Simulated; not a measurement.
# 4-layer Cl-GaAs-Cl chair (AA) in a perpendicular field, part 2 of 3

Wanted: the out-of-plane response of the 4-layer Cl-GaAs-Cl chair (AA). A positive field points along +c.

Plane-wave DFT, PBEsol-D3(BJ), built-in PAW.

So far. Step 2 (Relaxation): The lattice constant a goes from 3.977 to 4.055 Å.

## 3. Atoms held, field 0, start network

A sawtooth potential applies the field, turning back in the middle of the vacuum. With the dipole correction the typed value is the field outside the slab. The induced dipole is small, so the SCF threshold is tight.

The cell differs from the one that the last finished run ended in (c 91.613 → 45.828 Å).

Contents of input.yaml:

```yaml
crystal:
  lattice:
    - [4.0549950109, 0.0, 0.0]
    - [-2.0274975055, 3.5117286917, 0.0]
    - [0.0, 0.0, 45.8279271214]
  atoms:
    - { symbol: Cl, position: [0.6666666667, 0.3333333333, 0.1963868009] }
    - { symbol: As, position: [0.6666666667, 0.3333333333, 0.2437632502] }
    - { symbol: Ga, position: [0.3333333333, 0.6666666667, 0.2594423787] }
    - { symbol: Cl, position: [0.3333333333, 0.6666666667, 0.3062123024] }
    - { symbol: Cl, position: [0.6666666667, 0.3333333333, 0.3621477755] }
    - { symbol: As, position: [0.6666666667, 0.3333333333, 0.4094303976] }
    - { symbol: Ga, position: [0.3333333333, 0.6666666667, 0.4252292608] }
    - { symbol: Cl, position: [0.3333333333, 0.6666666667, 0.4720049823] }
    - { symbol: Cl, position: [0.6666666667, 0.3333333333, 0.5277896904] }
    - { symbol: As, position: [0.6666666667, 0.3333333333, 0.5750519778] }
    - { symbol: Ga, position: [0.3333333333, 0.6666666667, 0.5908995552] }
    - { symbol: Cl, position: [0.3333333333, 0.6666666667, 0.6376732722] }
    - { symbol: Cl, position: [0.6666666667, 0.3333333333, 0.6936158988] }
    - { symbol: As, position: [0.6666666667, 0.3333333333, 0.7408685901] }
    - { symbol: Ga, position: [0.3333333333, 0.6666666667, 0.7569741836] }
    - { symbol: Cl, position: [0.3333333333, 0.6666666667, 0.8036131991] }
kpoints:
  mp_grid: { grid: [12, 12, 1] }
  band_path:
    path: [[0, 0, 0], [0.5, 0, 0], [0.33333333, 0.33333333, 0], [0, 0, 0]]
    npoints: 16
hamiltonian:
  xc: pbesol
  dispersion: d3bj
scf:
  occupations: { method: fermi_dirac, width: 0.02585 }
  convergence: { dr2_threshold: 1.0e-10 }
efield:
  axis: 3
  dipole_correction: true
  ramp_position: 0.97
  ramp_width: 0.06
  amplitude: 0
output:
  dos: { projected: true, e_range: [-6, 5] }
  bader: true
  write_potential: true
  write_density: true
  volumetric_format: npy
  elf: true
```

Run with:

```bash
$ dft run input.yaml --threads 4 --pin off --max-ram 12288MiB --backend cpu --events-out ev --progress --plain --runs-dir out
```

Numbers of over 12 decimals in the logs are rounded to 6 here.

Output:

```text
[...]
Crystal: 16 atoms, lattice volume = 652.592 Å³
Basis set: ecut = 420 eV, 12777 PW (Γ)
Bands: 101, of which v1, the nominal top of the filled ones, is band 84 counted from 1 (83 counted from 0)
Symmetry: 6 space group operations
[...]
k-points: 19 of 144 (time reversal used)
[...]
SCF iter   1: F=—  HF=-42723.245747 eV  |F-HF|=—  |Δ(HF+E_count)|=         —  Δρ=3.13e-3  dr2=1.25e-1  ethr=1.77e-3  p=-0.184 e·Å  D=-5.10e-2 V/Å  ΔV_dip=2.34 eV  dr2_dipole=1.40e-3  V_vac-E_F(+/−)=7.09/4.76 eV  ⟨swp⟩=6.7  Hψ=8084  notcnv=0  defer=25
efield: sawtooth ramp at fractional position 0.9700 (set: `efield.ramp_position`, or a place that a band, a saddle search or an elastic batch's reference lends), width 0.0600; the density the first Hamiltonian is built on has a dipole p = -0.184 e·Å; the dipole correction subtracts the counter field D = -5.10e-2 V/Å, which shifts the + side's vacuum level by +2.34 eV against the − side's; the planar-averaged density in the ramp window peaks in size at 2.0e-5 e/Å³
[...]
SCF iter   2: F=—  HF=-42723.286442 eV  |F-HF|=—  |Δ(HF+E_count)|=   4.07e-2  Δρ=3.91e-3  dr2=2.69e-1  ethr=7.45e-5  p=-0.224 e·Å  D=-6.22e-2 V/Å  ΔV_dip=2.85 eV  dr2_dipole=1.43e-2  V_vac-E_F(+/−)=6.75/3.90 eV  ⟨swp⟩=3.3  Hψ=3727  notcnv=0  defer=181
[...]
SCF iter  14: F=-42723.217112 eV  HF=-42723.217112 eV  |F-HF|=1.24e-10  |Δ(HF+E_count)|=  1.82e-10  Δρ=7.24e-8  dr2=4.25e-11  ethr=1.00e-12  p=-0.197 e·Å  D=-5.46e-2 V/Å  ΔV_dip=2.50 eV  dr2_dipole=8.79e-12  V_vac-E_F(+/−)=6.87/4.37 eV  ⟨swp⟩=11.8  Hψ=6339  notcnv=0
SCF 1 converged in 14 iterations: F = -42723.217112 eV  dr2 = 4.25e-11
[...]
NSCF: frozen V_eff on 49 k-points
efield: sawtooth ramp at fractional position 0.9700 (kept from the solve that this one continues, or follows in the run), width 0.0600; the density the first Hamiltonian is built on has a dipole p = -0.197 e·Å; the dipole correction subtracts the counter field D = -5.46e-2 V/Å, which shifts the + side's vacuum level by +2.50 eV against the − side's; the planar-averaged density in the ramp window peaks in size at 1.3e-6 e/Å³
[...]
SCF converged after 14 iterations
Free energy (F): -42723.217112 eV
[...]
Internal energy: -42723.215560 eV  (E = F + TS)
E sigma→0 (E₀):  -42723.216336 eV
Entropy (-TS):   -0.001552 eV (-0.097 meV/atom)
Fermi energy:    0.933359 eV
Dipole field:    D = -0.054617 V/Å  (p = -0.196974 e·Å, saw-weighted, corrected)
Work function:   Φ+ = 6.8695 eV   Φ− = 4.3665 eV
Levels:          The Fermi level and band energies are counted from a zero that moves with the ramp; work functions are not
[...]
--- Band table (eV; the first three rows and the last of 19) ---
  k-point 0: bands = [... 80 lower, 0.3846, 0.4198, 0.4198, 0.9410, 0.9410, 0.9560, 1.3454, 1.4467, ... 13 higher]
  k-point 1: bands = [... 80 lower, -0.1185, 0.3396, 0.4041, 0.8630, 1.0175, 1.4137, 1.6219, 2.0420, ... 13 higher]
  k-point 2: bands = [... 80 lower, -0.3377, -0.1983, 0.1546, 0.6833, 1.5174, 1.7879, 2.1951, 2.3522, ... 13 higher]
  k-point 18: bands = [... 80 lower, -1.0619, -1.0372, -1.0212, -0.5036, 2.2632, 2.8833, 3.3837, 3.8980, ... 13 higher]
--- Bader charges: 16 sites ---
  site symbol  charge [e]  shift [e]
     0     Cl     -0.4106     0.0022
     1     As      0.0087     0.0016
     2     Ga      0.8945     0.0033
     3     Cl     -0.5061     0.0027
     4     Cl     -0.3981     0.0022
     5     As      0.0046     0.0017
     6     Ga      0.8984     0.0032
     7     Cl     -0.5081     0.0027
     8     Cl     -0.3960     0.0022
     9     As      0.0042     0.0017
    10     Ga      0.8999     0.0032
    11     Cl     -0.5082     0.0027
    12     Cl     -0.3949     0.0022
    13     As      0.0100     0.0018
    14     Ga      0.9023     0.0031
    15     Cl     -0.5006     0.0026
  estimated error of the sums over rays = 3.0e-4 e
```

Wall time 2.8 min (4 threads of Arm Neoverse V1, shared host); peak memory 3.3 GiB.

This step gave:

```yaml
energy_at_zero_smearing: -42723.2163 eV
work_function_upper_face: 6.869 eV
work_function_lower_face: 4.367 eV
dipole_along_the_normal: -0.1970 e·Å
step_between_the_vacuum_levels: 2.503 eV
```

Running mean over a fixed 2.7 Å (it still follows the layers) of the planar mean; the ramp of the sawtooth is left out. Electron's electrostatic potential energy less the Fermi level against z:

```
z (Å)  electron's electrostatic potential energy less the Fermi level (eV)
    4                                                                 4.37
    5                                                                 4.37
    6                                                                 4.36
    7                                                                 4.03
    8                                                                 1.55
    9                                                               0.0509
   10                                                                -2.07
   11                                                                -3.59
   12                                                                -3.51
   13                                                                -2.35
   14                                                                0.533
   15                                                                0.961
   16                                                                 1.05
   17                                                               -0.307
   18                                                                -2.18
   19                                                                -3.42
   20                                                                -2.54
   21                                                               -0.582
   22                                                                 1.55
   23                                                                 1.43
   24                                                                 1.36
   25                                                               -0.691
   26                                                                -2.28
   27                                                                -2.72
   28                                                                -1.66
   29                                                                 1.14
   30                                                                 2.04
   31                                                                 2.01
   32                                                                 1.14
   33                                                               -0.849
   34                                                                -2.28
   35                                                                -1.66
   36                                                               -0.143
   37                                                                 2.63
   38                                                                 4.44
   39                                                                 6.68
   40                                                                 6.86
   41                                                                 6.87
   42                                                                 6.87
```

The density of states has structure finer than the step of the table below, so its rows give means over 0.25 eV, whole bins alone (the curve runs from -6 to 1.99 eV). Peaks (eV: height): -4.620: 18.4, -3.740: 18.3, -3.380: 18.4, -3.160: 23.3, -2.940: 19.1, -2.610: 20.3, -2.060: 19.0.

Table of density of states by energy, zero at the Fermi level; means over each step:

```
energy (eV)  density of states (states/eV a cell)
      -5.75                                  4.82
      -5.50                                  5.62
      -5.25                                  6.29
      -5.00                                  10.2
      -4.75                                  8.91
      -4.50                                  11.9
      -4.25                                  10.8
      -4.00                                  12.5
      -3.75                                  14.1
      -3.50                                  16.5
      -3.25                                  16.1
      -3.00                                  15.4
      -2.75                                  12.5
      -2.50                                  14.4
      -2.25                                  13.0
      -2.00                                  13.7
      -1.75                                  10.9
      -1.50                                  6.04
      -1.25                                  5.36
      -1.00                                  3.62
      -0.75                                  3.45
      -0.50                                  1.65
      -0.25                                 0.835
       0.00                                 0.495
       0.25                                 0.332
       0.50                                  1.07
       0.75                                  3.18
       1.00                                  4.16
       1.25                                  6.55
       1.50                                  4.58
       1.75                                  7.39
```

Projected DOS per atom over height of the atomic layer and energy from the Fermi level. Layers: Cl As Ga Cl Cl As Ga Cl Cl As Ga Cl Cl As Ga Cl from below.

Ten even steps from '0' (0.00 states/eV) to '9' (4.01 states/eV), each cell a mean:
```
0000242012200000
0100122000000000
2420000000000000
1220000000000000
0000000000000000
0000000000000000
0000000000000100
0000000000001102
0000000011011102
0000010011011003
0100110110024019
1101100220064006
1102100450192002
1002401920043101
2007300531014213
5019300242112101
3004310131121100
3100321221012100
4211210111002100
3113110032000000
1100320000000000
1100000000001110
```
Columns: height of the atomic layer (Å) from 9 to 36.8 (not evenly spaced); rows upwards: energy from the Fermi level (eV) from -5.96 to 1.96.

The electronic bands at the labelled points (eV, zero at the Fermi level):

```
  point  band 81  band 82  band 83  band 84  band 85  band 86  band 87  band 88
      Γ    -0.55    -0.51    -0.51     0.01     0.01     0.02     0.41     0.51
halfway    -1.55    -1.47    -0.98    -0.44     0.76     0.95     1.40     1.53
      M    -1.87    -1.75    -1.26    -0.72     0.48     1.05     1.24     1.54
halfway    -2.02    -1.98    -1.67    -1.14     1.24     1.84     2.01     2.34
      K    -2.00    -1.97    -1.95    -1.44     1.33     1.95     2.45     2.96
halfway    -1.80    -1.53    -1.31    -0.77     0.92     1.53     1.96     2.03
      Γ    -0.55    -0.51    -0.51     0.01     0.01     0.02     0.41     0.51
```

ELF in the ca plane at fractional y = 0.333, with atoms of Cl and As within 0.2 Å of it. It is the smooth field of the valence electrons, not physical close to the nuclei.

Values, 6 rows by 16 columns, each cell a mean:
```
0.00 0.00 0.00 0.03 0.48 0.86 0.52 0.58 0.62 0.11 0.24 0.09 0.66 0.78 0.41 0.70
0.00 0.00 0.00 0.04 0.57 0.65 0.68 0.33 0.48 0.10 0.01 0.11 0.75 0.62 0.53 0.34
0.00 0.00 0.00 0.04 0.56 0.77 0.67 0.40 0.53 0.10 0.03 0.09 0.77 0.73 0.52 0.44
0.00 0.00 0.00 0.02 0.40 0.80 0.41 0.56 0.59 0.14 0.39 0.14 0.54 0.69 0.34 0.70
0.00 0.00 0.00 0.00 0.04 0.13 0.05 0.26 0.30 0.26 0.73 0.41 0.06 0.10 0.09 0.35
0.00 0.00 0.00 0.00 0.12 0.32 0.11 0.35 0.37 0.23 0.69 0.35 0.15 0.24 0.14 0.46
```
Columns run along c (16.0 Å, from fractional 0.08 to 0.43 of the cell), rows up along a (4.1 Å). Atoms in or near the plane, at fractional coordinates: Cl at (0.20, 0.67), As at (0.24, 0.67), Cl at (0.36, 0.67), As at (0.41, 0.67).

Electrostatic potential energy in the ca plane at fractional y = 0.333, with atoms of Cl and As within 0.2 Å of it. With pseudopotentials it is smooth inside the atoms' cores, unlike the true potential.

Ten even steps from '0' (-40 eV) to '9' (6 eV), each cell a mean:
```
99999999999999999998899877788999999999998899
99999999999999999853478655568999999999853478
99999999999999998500037579847899999998500037
99999999999999998400026489956899999998400026
99999999999999999610047568757899999999610047
99999999999999999864578755568999999999864578
99999999999999999999999887788999999999999999
99999999999999999999999998888999999999999999
99999999999999999999999998888899999999999999
99999999999999999999999998888899999999999999
99999999999999999999999998888999999999999999
```
Columns run along c (16.0 Å, from fractional 0.05 to 0.39 of the cell; values clipped at the 3rd and 97th percentile), rows up along a (4.1 Å). Atoms in or near the plane, at fractional coordinates: Cl at (0.20, 0.67), As at (0.24, 0.67), Cl at (0.36, 0.67).

Valence density in the ca plane at fractional y = 0.333, with atoms of Cl and As within 0.2 Å of it. It is the smooth field of the valence electrons, not physical close to the nuclei.

Ten steps, logarithmic in the rise over the least value, from '0' (0 e/Å³) to '9' (27 e/Å³), each cell a mean:
```
00000000000000000012110112211000000000012110
00000000000000000233321234421000000000233321
00000000000000001343432368731000000001343432
00000000000000001331343489841000000001331333
00000000000000001244432368731000000001244432
00000000000000000133321134321000000000133321
00000000000000000011110111110000000000011110
00000000000000000000000001110000010000000000
00000000000000000000000000110000111000000000
00000000000000000000000000110000111000000000
00000000000000000000000001110000010000000000
```
Columns run along c (16.0 Å, from fractional 0.05 to 0.39 of the cell), rows up along a (4.1 Å). Atoms in or near the plane, at fractional coordinates: Cl at (0.20, 0.67), As at (0.24, 0.67), Cl at (0.36, 0.67).

The work function of the upper face is 6.87 eV.

## 4. Atoms held, field 0.1 V/Å

input.yaml, as its differences from that of step 3:

```diff
@@ -38,6 +38,4 @@
   ramp_width: 0.06
-  amplitude: 0
+  amplitude: 0.1
 output:
-  dos: { projected: true, e_range: [-6, 5] }
-  bader: true
   write_potential: true
@@ -45,2 +43 @@
   volumetric_format: npy
-  elf: true
```

Output:

```text
[...]
Crystal: 16 atoms, lattice volume = 652.592 Å³
Basis set: ecut = 420 eV, 12777 PW (Γ)
Bands: 101, of which v1, the nominal top of the filled ones, is band 84 counted from 1 (83 counted from 0)
Symmetry: 6 space group operations
[...]
k-points: 19 of 144 (time reversal used)
[...]
k-point 0: bands = [... 80 lower, 0.3601, 0.4270, 0.4270, 0.9548, 0.9615, 0.9615, 1.3063, 1.4538, ... 13 higher]
  k-point 1: bands = [... 80 lower, -0.1111, 0.3468, 0.4289, 0.8843, 0.9912, 1.3780, 1.6172, 2.0435, ... 13 higher]
  k-point 2: bands = [... 80 lower, -0.3398, -0.1653, 0.1620, 0.7067, 1.4785, 1.7616, 2.1898, 2.3514, ... 13 higher]
  k-point 18: bands = [... 80 lower, -1.0373, -1.0245, -0.9679, -0.4664, 2.2213, 2.8792, 3.3906, 3.9187, ... 13 higher]
[key lines of the parts left out:]
SCF converged after 24 iterations
Free energy (F): -42723.208458 eV
Fermi energy:    0.939017 eV
Dipole field:    D = 0.006749 V/Å  (p = 0.024339 e·Å, saw-weighted, corrected)
```

Wall time 2.4 min (4 threads); peak memory 2.9 GiB; 9.4 min of CPU time.

The dipole is 0.0243 e·Å, 0.221 e·Å from its value without field.

## 5. Single point, field -0.1 V/Å

input.yaml, as its differences from that of step 4:

```diff
@@ -38,3 +38,3 @@
   ramp_width: 0.06
-  amplitude: 0.1
+  amplitude: -0.1
 output:
```

Output:

```text
[...]
Crystal: 16 atoms, lattice volume = 652.592 Å³
Basis set: ecut = 420 eV, 12777 PW (Γ)
Bands: 101, of which v1, the nominal top of the filled ones, is band 84 counted from 1 (83 counted from 0)
Symmetry: 6 space group operations
[...]
k-points: 19 of 144 (time reversal used)
[...]
k-point 0: bands = [... 80 lower, 0.3810, 0.3810, 0.4870, 0.8655, 0.8655, 0.9481, 1.4051, 1.4477, ... 13 higher]
  k-point 1: bands = [... 80 lower, -0.1564, 0.3007, 0.3247, 0.7868, 1.1217, 1.4957, 1.6337, 2.0192, ... 13 higher]
  k-point 2: bands = [... 80 lower, -0.3418, -0.2853, 0.1154, 0.6052, 1.6263, 1.8836, 2.2036, 2.3426, ... 13 higher]
  k-point 18: bands = [... 80 lower, -1.1366, -1.1296, -1.0846, -0.5937, 2.3771, 2.8870, 3.3467, 3.8244, ... 13 higher]
[key lines of the parts left out:]
SCF converged after 22 iterations
Free energy (F): -42723.247548 eV
Fermi energy:    0.873395 eV
Dipole field:    D = -0.113082 V/Å  (p = -0.407824 e·Å, saw-weighted, corrected)
```

The job ended after 2.3 min (4 threads; peak memory 2.9 GiB).

The dipole is -0.408 e·Å, -0.211 e·Å from its value without field.

## 6. Single point, field 0.5 V/Å

input.yaml, as its differences from that of step 5:

```diff
@@ -36,5 +36,5 @@
   dipole_correction: true
-  ramp_position: 0.97
-  ramp_width: 0.06
-  amplitude: -0.1
+  ramp_position: 0.9364
+  ramp_width: 0.1271
+  amplitude: 0.5
 output:
```

Output:

```text
[...]
Crystal: 16 atoms, lattice volume = 652.592 Å³
Basis set: ecut = 420 eV, 12777 PW (Γ)
Bands: 101, of which v1, the nominal top of the filled ones, is band 84 counted from 1 (83 counted from 0)
Symmetry: 6 space group operations
[...]
k-points: 19 of 144 (time reversal used)
[...]
k-point 0: bands = [... 80 lower, 0.3186, 0.4319, 0.4319, 0.9431, 1.0020, 1.0020, 1.1882, 1.4585, ... 13 higher]
  k-point 1: bands = [... 80 lower, -0.1056, 0.3519, 0.4879, 0.9283, 0.9418, 1.2697, 1.5999, 2.0345, ... 13 higher]
  k-point 2: bands = [... 80 lower, -0.3523, -0.0712, 0.1676, 0.7597, 1.3683, 1.7101, 2.1696, 2.3410, ... 13 higher]
  k-point 18: bands = [... 80 lower, -1.0020, -0.9754, -0.8039, -0.3560, 2.1063, 2.8626, 3.3951, 3.9598, ... 13 higher]
[key lines of the parts left out:]
SCF converged after 30 iterations
Free energy (F): -42723.396758 eV
Fermi energy:    0.938560 eV
Dipole field:    D = 0.254649 V/Å  (p = 0.918380 e·Å, saw-weighted, corrected)
```

Run time: 2.7 min. Hardware: 4 threads; peak memory 2.9 GiB; 11 min of CPU time.

The dipole is 0.918 e·Å, 1.12 e·Å from its value without field.

(Continued in part 3 of 3.)

[Logs are printed without paths, hosts, clocks, repeated set-up lines and the standing remarks that a program may print on its own settings, such as how far it seeks lower states.]

[Hosts, paths, dates, database ids (printed as entryN), source tags and the programs' standing remarks are cut or masked in the printed files.]

[Maps of the electrostatic potential energy from the program leave out the sawtooth potential of an applied field or a dipole correction, so their vacuum need not be flat; planar profiles and work functions include it.]

[The density of states shown here was stored with 400 of the rows of the run's finer table, so its peaks can read low, often by over a quarter, or be missed, and its means over a window can be off by a tenth or more.]
